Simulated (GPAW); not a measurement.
Planning a run of GPAW 26.7.0 on KCl (honeycomb monolayer). The input:

```python
import json
import numpy as np
from gpaw.mpi import world
from gpaw.response.g0w0 import G0W0

gw = G0W0('full.gpw',
    filename='gw',
    kpts=[0, 2],
    bands=(6, 10),
    ecut=48,
    nbands=198,
    truncation='2D',
    integrate_gamma='sphere',
    q0_correction=True,
    frequencies={'type': 'nonlinear', 'domega0': 0.15, 'omega2': 15.0},
    eta=0.1,
    nblocksmax=True)
gw.calculate()
res = {mode: {k: v for k, v in r.items() if k != 'sigma_eskwn'}
       for mode, r in gw.all_results.items()}

if world.rank == 0:
    with open('result.json', 'w') as f:
        json.dump(res, f, default=lambda x: x.tolist())
```

```sh
mpirun -n 4 gpaw python run.py
```

The stored states that it reads are on a 3×3×1 mesh. The cell holds 2 atoms: 1 K and 1 Cl. Its edges and angles: a = 5.159 Å, b = 5.159 Å, c = 11.400 Å, α = 90.0°, β = 90.0°, γ = 120.0°. Vacuum lies along c.

**Question.** Estimate wall time and host memory on 4 MPI ranks of Arm Neoverse V1, shared host.

It took 27 s; on shared hardware allow 14 s to 55 s. Peak host memory was 1.8 GiB.

The screening grows as filled bands × empty bands × pairs of k points, times the square of the screening basis for the matrix.

[Paths, hosts, dates, memory and timing lines, banners, echoed tables and standing remarks are left out of the program output.]

[Logs are printed without paths, hosts, clocks, repeated set-up lines and the standing remarks that a program may print on its own settings, such as how far it seeks lower states.]

[Runs of the session that timed out or met a known fault of the program may be left out.]

[Hosts, paths, dates, database ids (printed as entryN), source tags and the programs' standing remarks are cut or masked in the printed files.]
